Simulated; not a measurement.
# W2C monolayer: modes against biaxial strain in the plane of the sheet, part 2 of 3

Aim: how do the optical modes of W2C monolayer shift and split under this strain?

DFT PBE, scalar-relativistic, plane waves, PAW; PAW set soft_1.

So far: The structure; A rough relaxation first; Relaxation.

### 4. Tight relaxation

Phonons need small forces and stress, so the relaxation is finished with tight tolerances on 18×18×1 k points.

File input.yaml:

```yaml
crystal:
  lattice:
    - [2.8759148735, 0.0, 0.0]
    - [-1.4379574367, 2.4906153396, 0.0]
    - [0.0, 0.0, 28.6]
  atoms:
    - { symbol: C, position: [0.0, 0.0, 0.3496503497] }
    - { symbol: W, position: [0.3333333333, 0.6666666667, 0.3958610349] }
    - { symbol: W, position: [0.6666666667, 0.3333333333, 0.3034396644] }
  periodic: [true, true, false]
kpoints:
  mp_grid: { grid: [18, 18, 1] }
hamiltonian:
  xc: pbe
  pseudopotentials: { kind: paw, paw: { folder: soft_1 } }
scf:
  occupations: { method: methfessel_paxton, width: 0.2 }
output:
  forces: true
  stress: true
  eigenvalues: true
  write_density: true
  write_potential: true
  elf: true
  volumetric_format: npy
relax:
  adjacent_minimum: "off"
  f_tol: 0.001
  max_steps: 60
  cell: { stress_2d_tol: 0.002 }
```

Launch:

```sh
> dft run input.yaml --threads 4 --pin off --max-ram 16384MiB --backend cpu --events-out ev --progress --plain --runs-dir out
```

Numbers of over 12 decimals in the logs are rounded to 6 here.

What it wrote:

```text
[...]
Crystal: 3 atoms, lattice volume = 204.856 Å³
Basis set: ecut = 420 eV, 3995 PW (Γ), exchange–correlation on 40×40×384 points (8 copies of the dense FFT grid, shifted against one another)
Bands: 20, of which v1, the nominal top of the filled ones, is band 16 counted from 1 (15 counted from 0)
Symmetry: 12 space group operations
[...]
k-points: 37 of 324
[...]
--- Relaxed structure (4 steps of the walk, 3 accepted, 1 SCFs on fresh bases) ---
[...]
cell:  # Å, volume = 204.5731 Å³
    - [2.873928, -2.884764195148108e-11, 0]
    - [-1.436964, 2.488895, 0]
    - [0, 0, 28.6]
  atoms:
    - { symbol: C, position: [0, 0, 0.349650] }
    - { symbol: W, position: [0.333333, 0.666667, 0.395966] }
    - { symbol: W, position: [0.666667, 0.333333, 0.303335] }
[key lines of the parts left out:]
SCF converged after 6 iterations
Free energy (F): -21019.722798 eV
Fermi energy:    -5.200163 eV
P = ½ c Tr σ = -0.0009 N/m
```

Wall time 14 s (4 threads of Arm Neoverse V2, shared host); peak memory 0.55 GiB.

Little changed from the start: no atom moved by 0.005 Å and no cell edge by 0.1 %.

This step gave:

| Item | Value |
| --- | --- |
| area per atom | 2.384 Å² |

Valence density in the ac plane at fractional y = 0.000, with atoms of C within 0.2 Å of it. It is the smooth field of the valence electrons, not physical close to the nuclei.

Ten steps, logarithmic in the rise over the least value, from '0' (0.0 e/Å³) to '9' (1.6 e/Å³), each cell a mean:
```
000000000000000
000000000000000
000000000000000
000000000000000
000000000000000
000000000000000
000000000000000
000000000000000
000000000000000
000000000000000
000000000000000
000000000000000
111111111111111
555555555555555
777778899887777
999987766778999
777778899887777
555555666655555
111111111111111
000000000000000
000000000000000
000000000000000
000000000000000
000000000000000
```
Columns run along a (2.9 Å), rows up along c (28.6 Å). Atoms in or near the plane, at fractional coordinates: C at (0.00, 0.35).

Electrostatic potential energy in the ac plane at fractional y = 0.000, with atoms of C within 0.2 Å of it. With pseudopotentials it is smooth inside the atoms' cores, unlike the true potential.

Values in eV, 24 rows by 15 columns, each cell a mean:
```
  0   0   0   0   0   0   0   0   0   0   0   0   0   0   0
  0   0   0   0   0   0   0   0   0   0   0   0   0   0   0
  0   0   0   0   0   0   0   0   0   0   0   0   0   0   0
  0   0   0   0   0   0   0   0   0   0   0   0   0   0   0
  0   0   0   0   0   0   0   0   0   0   0   0   0   0   0
  0   0   0   0   0   0   0   0   0   0   0   0   0   0   0
  0   0   0   0   0   0   0   0   0   0   0   0   0   0   0
  0   0   0   0   0   0   0   0   0   0   0   0   0   0   0
  0   0   0   0   0   0   0   0   0   0   0   0   0   0   0
  0   0   0   0   0   0   0   0   0   0   0   0   0   0   0
  0   0   0   0   0   0   0   0   0   0   0   0   0   0   0
  0   0   0   0   0   0   0   0   0   0   0   0   0   0   0
  0   0   0   0   0   0   0  -1  -1   0   0   0   0   0   0
 -1  -1  -2  -3  -4  -6  -7  -8  -8  -7  -6  -4  -3  -2  -1
 -8  -8  -8 -10 -14 -19 -24 -25 -25 -24 -19 -14 -10  -8  -8
-26 -26 -25 -22 -12  -9  -9  -9  -9  -9  -9 -12 -22 -25 -26
 -9  -9  -9 -10 -14 -19 -23 -24 -24 -23 -19 -14 -10  -9  -9
 -1  -2  -2  -3  -5  -7  -8  -9  -9  -8  -7  -5  -3  -2  -2
  0   0   0   0   0   0  -1  -1  -1  -1   0   0   0   0   0
  0   0   0   0   0   0   0   0   0   0   0   0   0   0   0
  0   0   0   0   0   0   0   0   0   0   0   0   0   0   0
  0   0   0   0   0   0   0   0   0   0   0   0   0   0   0
  0   0   0   0   0   0   0   0   0   0   0   0   0   0   0
  0   0   0   0   0   0   0   0   0   0   0   0   0   0   0
```
Columns run along a (2.9 Å; values clipped at the 3rd and 97th percentile), rows up along c (28.6 Å). Atoms in or near the plane, at fractional coordinates: C at (0.00, 0.35).

ELF in the ac plane at fractional y = 0.000, with atoms of C within 0.2 Å of it. It is the smooth field of the valence electrons, not physical close to the nuclei.

Values, 24 rows by 15 columns, each cell a mean:
```
0.00 0.00 0.00 0.00 0.00 0.00 0.00 0.00 0.00 0.00 0.00 0.00 0.00 0.00 0.00
0.00 0.00 0.00 0.00 0.00 0.00 0.00 0.00 0.00 0.00 0.00 0.00 0.00 0.00 0.00
0.00 0.00 0.00 0.00 0.00 0.00 0.00 0.00 0.00 0.00 0.00 0.00 0.00 0.00 0.00
0.00 0.00 0.00 0.00 0.00 0.00 0.00 0.00 0.00 0.00 0.00 0.00 0.00 0.00 0.00
0.00 0.00 0.00 0.00 0.00 0.00 0.00 0.00 0.00 0.00 0.00 0.00 0.00 0.00 0.00
0.00 0.00 0.00 0.00 0.00 0.00 0.00 0.00 0.00 0.00 0.00 0.00 0.00 0.00 0.00
0.00 0.00 0.00 0.00 0.00 0.00 0.00 0.00 0.00 0.00 0.00 0.00 0.00 0.00 0.00
0.00 0.00 0.00 0.00 0.00 0.00 0.00 0.00 0.00 0.00 0.00 0.00 0.00 0.00 0.00
0.00 0.00 0.00 0.00 0.00 0.00 0.00 0.00 0.00 0.00 0.00 0.00 0.00 0.00 0.00
0.00 0.00 0.00 0.00 0.00 0.00 0.00 0.00 0.00 0.00 0.00 0.00 0.00 0.00 0.00
0.00 0.00 0.00 0.00 0.00 0.00 0.00 0.00 0.00 0.00 0.00 0.00 0.00 0.00 0.00
0.02 0.02 0.02 0.02 0.01 0.01 0.01 0.01 0.01 0.01 0.01 0.01 0.02 0.02 0.02
0.32 0.31 0.28 0.23 0.18 0.14 0.11 0.10 0.10 0.11 0.14 0.18 0.23 0.28 0.31
0.70 0.68 0.61 0.50 0.38 0.28 0.22 0.20 0.20 0.22 0.28 0.38 0.50 0.61 0.68
0.53 0.51 0.44 0.33 0.25 0.26 0.32 0.36 0.36 0.32 0.26 0.25 0.33 0.44 0.51
0.30 0.39 0.62 0.73 0.67 0.48 0.30 0.20 0.20 0.30 0.48 0.67 0.73 0.62 0.39
0.54 0.52 0.45 0.34 0.26 0.26 0.31 0.36 0.36 0.31 0.26 0.26 0.34 0.45 0.52
0.69 0.67 0.61 0.50 0.37 0.28 0.23 0.21 0.21 0.23 0.28 0.37 0.50 0.61 0.67
0.35 0.34 0.30 0.25 0.20 0.15 0.12 0.10 0.10 0.12 0.15 0.20 0.25 0.30 0.34
0.03 0.02 0.02 0.02 0.02 0.01 0.01 0.01 0.01 0.01 0.01 0.02 0.02 0.02 0.02
0.00 0.00 0.00 0.00 0.00 0.00 0.00 0.00 0.00 0.00 0.00 0.00 0.00 0.00 0.00
0.00 0.00 0.00 0.00 0.00 0.00 0.00 0.00 0.00 0.00 0.00 0.00 0.00 0.00 0.00
0.00 0.00 0.00 0.00 0.00 0.00 0.00 0.00 0.00 0.00 0.00 0.00 0.00 0.00 0.00
0.00 0.00 0.00 0.00 0.00 0.00 0.00 0.00 0.00 0.00 0.00 0.00 0.00 0.00 0.00
```
Columns run along a (2.9 Å), rows up along c (28.6 Å). Atoms in or near the plane, at fractional coordinates: C at (0.00, 0.35).

The largest force component left is 0.010 meV/Å, within the tolerances set.

### 5. Zone-centre response at rest

Phonons follow from the second derivative of the energy, found here by linear response.

The modes at rest are the reference of the series.

input.yaml, the sections that differ from step 4:

```yaml
crystal:
  lattice:
    - [2.8739283236, 0.0, 0.0]
    - [-1.4369641618, 2.4888949369, 0.0]
    - [0.0, 0.0, 28.6]
  atoms:
    - { symbol: C, position: [0.0, 0.0, 0.3496503497] }
    - { symbol: W, position: [0.3333333333, 0.6666666667, 0.395965656] }
    - { symbol: W, position: [0.6666666667, 0.3333333333, 0.3033350434] }
  periodic: [true, true, false]
output:
  eigenvalues: true
phonons:
  method: dfpt
# kpoints, hamiltonian, scf: as in step 4
# relax: removed
```

What it wrote:

```text
Warning: crystal.symmetry: narrowed to the stabiliser of the run's FFT grids — unitary ops 12 → 6. A phonons.method: dfpt run fills in the rows of the dynamical matrix that it does not solve by its symmetry operations, which is exact only for operations that map its FFT grids onto themselves: filled in by any other, the frequencies could depend on the order in which like atoms are typed, or, by more than the grids' own error, on where the crystal sits among the grids' points. Excluded: 6 operations. The run can therefore solve more perturbations, solve them on more k-points, or both, and cost more. [rest of the remark cut]
[...]
Crystal: 3 atoms, lattice volume = 204.573 Å³
Basis set: ecut = 420 eV, 3995 PW (Γ), exchange–correlation on 40×40×384 points (8 copies of the dense FFT grid, shifted against one another)
Bands: 20, of which v1, the nominal top of the filled ones, is band 16 counted from 1 (15 counted from 0)
Symmetry: 12 space group operations
k-points: 91 of 324 (irreducible under 2 space group operations, time reversal used)
[...]
SCF iter   1: F=—  HF=-21022.484030 eV  |F-HF|=—  |Δ(HF+E_count)|=         —  Δρ=5.41e-2  dr2=1.36e1  ethr=3.10e-3  ⟨swp⟩=11.9  Hψ=33025  notcnv=0
automatic band count: the SCF goes on with 24 bands, as 20 were too few: they end inside the smearing window of the response
[...]
SCF iter   2: F=—  HF=-21024.757049 eV  |F-HF|=—  |Δ(HF+E_count)|=    2.27e0  S|Δr|=    0.00e0  Δρ=7.15e-2  dr2=2.68e1  ethr=3.10e-3  ⟨swp⟩=5.5  Hψ=7587  notcnv=0  defer=246
[...]
SCF iter  12: F=-21019.722798 eV  HF=-21019.722798 eV  |F-HF|=7.28e-11  |Δ(HF+E_count)|=  3.78e-10  S|Δr|=    0.00e0  Δρ=2.91e-8  dr2=2.23e-12  ethr=1.00e-12  ⟨swp⟩=25.1  Hψ=21732  notcnv=0
SCF 1 converged in 12 iterations: F = -21019.722798 eV  dr2 = 2.23e-12
[...]
DFPT response loops at Γ: preconditioner auto → none (partly filled bands, converged f_vac=0.743); β = 0.50; Broyden in place of MSR1
SCF converged after 12 iterations
[...]
Free energy (F): -21019.722798 eV
[...]
Internal energy: -21019.722581 eV  (E = F + TS)
E sigma→0 (E₀):  -21019.722744 eV
Entropy (-TS):   -0.000217 eV (-0.072 meV/atom)
Fermi energy:    -5.200162 eV
[...]
--- Band table (eV; the first three rows and the last of 91) ---
  k-point 0: bands = [... 12 lower, -8.9393, -6.1986, -6.1356, -5.9886, -5.9886, -3.9259, -3.9259, -3.5795, ... 4 higher]
  k-point 1: bands = [... 12 lower, -8.8540, -6.2992, -6.1574, -6.0558, -5.8841, -4.2691, -4.1057, -3.5264, ... 4 higher]
  k-point 2: bands = [... 12 lower, -8.6692, -6.6351, -6.5152, -5.9003, -5.5757, -4.5149, -4.2930, -3.5088, ... 4 higher]
  k-point 90: bands = [... 12 lower, -7.6524, -6.8451, -6.5689, -5.7834, -4.2717, -3.3481, -2.2269, -1.1216, ... 4 higher]
--- Phonons (Γ-DFPT): 6 representative perturbations + reference, on 91 of 324 k-points (Σ response iterations 32) ---
  ASR residual: 4.505e-5 → 0.000e0 eV/Å²; symmetrization residual: 1.143e-5 eV/Å²
  The last average, over the group as it would stand without the narrowing to the FFT grids, took up to 9.682e-7 eV/Å² of the zone centre's force constants
  ASR residual per site (eV/Å²): 4.50e-5 2.94e-5 2.74e-5
  Γ frequencies (cm⁻¹): 0.00 0.00 0.00 93.60 93.60 157.34 579.33 579.33 713.17
  non-analytic LO–TO correction: not included (Born effective charges unavailable; polar crystals: no LO–TO splitting at Γ)
```

Elapsed: 73 s, on 4 threads; peak memory 1.4 GiB.

This step gave:

| Property | Result |
| --- | --- |
| sum-rule residual before enforcement | 4.50e-5 eV/Å² |
| point group | -3m |
| highest optical mode at the zone centre (no LO-TO term) | 713.2 cm⁻¹ |
| lowest optical zone-centre mode | 93.6 cm⁻¹ |

Patterns of degenerate modes are one choice out of their space. The modes at Γ (shares of kinetic energy by element, %):

```tsv
mode	frequency (cm⁻¹)	symmetry	C %	W %
1	0.0	acoustic	3	97
2	0.0	acoustic	3	97
3	0.0	acoustic	3	97
4	93.6	Eg	0	100
5	93.6	Eg	0	100
6	157.3	A1g	0	100
7	579.3	Eu	97	3
8	579.3	Eu	97	3
9	713.2	A2u	97	3
```

Displacements in mode 5 (93.6 cm⁻¹), the largest set to 1:
```
C1   0.00  0.00  0.00
W2   1.00 -0.01  0.00
W3  -1.00  0.01  0.00
```

Displacements in mode 8 (579.3 cm⁻¹), the largest set to 1:
```
C1   1.00  0.00  0.00
W2  -0.03  0.00  0.00
W3  -0.03  0.00  0.00
```

Before it was imposed, the acoustic sum rule was missed by 4.5e-5 eV/Å². Small misses are needed for a sound result but don't prove that mesh and cutoff are converged. The lowest optical mode is real, 93.6 cm⁻¹.

### 6. A member of the series: biaxial strain of +5 % in the plane of the sheet

The cell takes a biaxial strain of +5 % in the plane of the sheet. The cell is held, and the atoms relax in it.

input.yaml, the sections that differ from step 5:

```yaml
crystal:
  lattice:
    - [3.0176247398, 0.0, 0.0]
    - [-1.5088123699, 2.6133396837, 0.0]
    - [0.0, 0.0, 28.6]
  atoms:
    - { symbol: C, position: [0.0, 0.0, 0.3496503497] }
    - { symbol: W, position: [0.3333333333, 0.6666666667, 0.3916192732] }
    - { symbol: W, position: [0.6666666667, 0.3333333333, 0.3076814262] }
  periodic: [true, true, false]
output:
  forces: true
  stress: true
  eigenvalues: true
relax:
  adjacent_minimum: "off"
  f_tol: 0.001
  max_steps: 60
# kpoints, hamiltonian, scf: as in step 5
# phonons: removed
```

What it wrote:

```text
[...]
--- Relaxed structure (5 steps of the walk, 5 accepted, 0 SCFs on fresh bases) ---
  F+E_penalty+E_count = -21019.61287432 eV   max|allowed force component| = 6.343e-4 eV/Å
  cell:  # Å, volume = 225.5418 Å³
    - [3.017625, 0.0, 0.0]
    - [-1.508812, 2.613340, 0.0]
    - [0.0, 0.0, 28.6]
  atoms:
    - { symbol: C, position: [0, 0, 0.3496503497] }
    - { symbol: W, position: [0.333333, 0.666667, 0.390862] }
    - { symbol: W, position: [0.666667, 0.333333, 0.308439] }
[key lines of the parts left out:]
SCF converged after 4 iterations
Free energy (F): -21019.612874 eV
Fermi energy:    -5.019477 eV
P = ½ c Tr σ = -4.7353 N/m
```

Elapsed: 13 s, on 4 threads; peak memory 0.59 GiB.

The steps of the relaxation:

```tsv
step	energy less that of the first step (eV)	largest force component (eV/Å)
1	0.0000	0.3969
2	-0.0085	0.0286
3	-0.0085	0.0010
4	-0.0085	0.0010
5	-0.0085	0.0006
```

Forces are held to the 12 operations that the run works with; a distortion that breaks them can't arise in this run.

The atoms that moved most (Å):

```tsv
atom	dx	dy	dz	length
W2	0.000	0.000	-0.022	0.022
W3	0.000	0.000	0.022	0.022
```

The relaxed structure:

```cif
data_structure
_symmetry_space_group_name_H-M 'P 1'
_symmetry_Int_Tables_number 1
_cell_length_a 3.0176
_cell_length_b 3.0176
_cell_length_c 28.6000
_cell_angle_alpha 90.000
_cell_angle_beta 90.000
_cell_angle_gamma 120.000
_cell_volume 225.54
loop_
_atom_site_label
_atom_site_type_symbol
_atom_site_fract_x
_atom_site_fract_y
_atom_site_fract_z
_atom_site_occupancy
C1 C 0.00000 0.00000 0.34965 1
W2 W 0.33333 0.66667 0.39086 1
W3 W 0.66667 0.33333 0.30844 1
```

This step gave:

```yaml
area_per_atom: 2.629 Å²
```

The largest force component left is 0.63 meV/Å.

### 7. Modes of this member: biaxial strain of +5 % in the plane of the sheet

The zone-centre modes follow for biaxial strain of +5 % in the plane of the sheet.

input.yaml, the sections that differ from step 6:

```yaml
crystal:
  lattice:
    - [3.0176247398, 0.0, 0.0]
    - [-1.5088123699, 2.6133396837, 0.0]
    - [0.0, 0.0, 28.6]
  atoms:
    - { symbol: C, position: [0.0, 0.0, 0.3496503497] }
    - { symbol: W, position: [0.3333333333, 0.6666666667, 0.3908617658] }
    - { symbol: W, position: [0.6666666667, 0.3333333333, 0.3084389336] }
  periodic: [true, true, false]
output:
  eigenvalues: true
phonons:
  method: dfpt
# kpoints, hamiltonian, scf: as in step 6
# relax: removed
```

What it wrote:

```text
[...]
Crystal: 3 atoms, lattice volume = 225.542 Å³
Basis set: ecut = 420 eV, 4307 PW (Γ), exchange–correlation on 48×48×384 points (8 copies of the dense FFT grid, shifted against one another)
Bands: 20, of which v1, the nominal top of the filled ones, is band 16 counted from 1 (15 counted from 0)
Symmetry: 12 space group operations
k-points: 91 of 324 (irreducible under 2 space group operations, time reversal used)
[...]
SCF iter   1: F=—  HF=-21022.495022 eV  |F-HF|=—  |Δ(HF+E_count)|=         —  Δρ=5.05e-2  dr2=1.36e1  ethr=3.10e-3  ⟨swp⟩=10.9  Hψ=14624  notcnv=0
[...]
SCF iter  11: F=-21019.612874 eV  HF=-21019.612874 eV  |F-HF|=6.55e-11  |Δ(HF+E_count)|=  9.31e-10  S|Δr|=    0.00e0  Δρ=3.82e-8  dr2=3.54e-12  ethr=1.00e-12  ⟨swp⟩=16.6  Hψ=17366  notcnv=0
SCF 1 converged in 11 iterations: F = -21019.612874 eV  dr2 = 3.54e-12
[...]
SCF converged after 11 iterations
[...]
Free energy (F): -21019.612874 eV
[...]
Internal energy: -21019.617069 eV  (E = F + TS)
E sigma→0 (E₀):  -21019.613923 eV
Entropy (-TS):   0.004195 eV (1.398 meV/atom)
Fermi energy:    -5.019471 eV
Step filling:    the computed levels leave a gap of 0.0000 eV = 0.0 smearing widths at the electron count; against every level under it full and every level over it empty, smearing changes F+E_penalty+E_count by +1.445 meV and its σ→0 estimate by +0.396 meV
[...]
--- Band table (eV; the first three rows and the last of 91) ---
  k-point 0: bands = [... 12 lower, -7.5268, -6.5066, -6.5066, -6.2463, -6.2117, -4.7071, -4.7071, -3.4789]
  k-point 1: bands = [... 12 lower, -7.5050, -6.7402, -6.4325, -6.1892, -6.1500, -4.7883, -4.7510, -3.4399]
  k-point 2: bands = [... 12 lower, -7.4864, -7.1144, -6.4070, -6.2186, -5.9112, -4.8082, -4.7996, -3.3263]
  k-point 90: bands = [... 12 lower, -8.0635, -7.2302, -6.5752, -5.3474, -4.0759, -3.4382, -2.4328, -2.2318]
[...]
ASR residual: 5.541e-5 → 0.000e0 eV/Å²; symmetrization residual: 6.434e-6 eV/Å²
[...]
ASR residual per site (eV/Å²): 1.93e-5 5.54e-5 5.54e-5
  Γ frequencies (cm⁻¹): 0.00 0.00 0.00 120.14 120.14 162.63 649.86 649.86 656.05
[...]
```

Run time: 84 s. Hardware: 4 threads; peak memory 1.5 GiB; 5.4 min of CPU time.

This step gave:

```
sum-rule residual before enforcement                    : 5.54e-5 eV/Å²
highest optical mode at the zone centre (no LO-TO term) : 656.0 cm⁻¹
lowest optical zone-centre mode                         : 120.1 cm⁻¹
```

Patterns of degenerate modes are one choice out of their space. Modes at Γ, with each element's share of the kinetic energy:

```tsv
mode	frequency (cm⁻¹)	symmetry	C %	W %
1	0.0	acoustic	3	97
2	0.0	acoustic	3	97
3	0.0	acoustic	3	97
4	120.1	Eg	0	100
5	120.1	Eg	0	100
6	162.6	A1g	0	100
7	649.9	Eu	97	3
8	649.9	Eu	97	3
9	656.0	A2u	97	3
```

Displacements in mode 4 (120.1 cm⁻¹), the largest set to 1:
```
C1   0.00  0.00  0.00
W2   1.00  0.45  0.00
W3  -1.00 -0.45  0.00
```

Displacements in mode 7 (649.9 cm⁻¹), the largest set to 1:
```
C1   1.00  0.00  0.00
W2  -0.03  0.00  0.00
W3  -0.03  0.00  0.00
```

The lowest optical mode is real, 120 cm⁻¹, and the highest lies at 656.0 cm⁻¹.

For the highest optical mode at the zone centre (no LO-TO term), step 5 gave 713 cm⁻¹; this run, with strain 5 %, gives 656 cm⁻¹ (-8 %).

(Part 2 of 3 ends here.)

[Logs are printed without paths, hosts, clocks, repeated set-up lines and the standing remarks that a program may print on its own settings, such as how far it seeks lower states.]

[Hosts, paths, dates, database ids (printed as entryN), source tags and the programs' standing remarks are cut or masked in the printed files.]
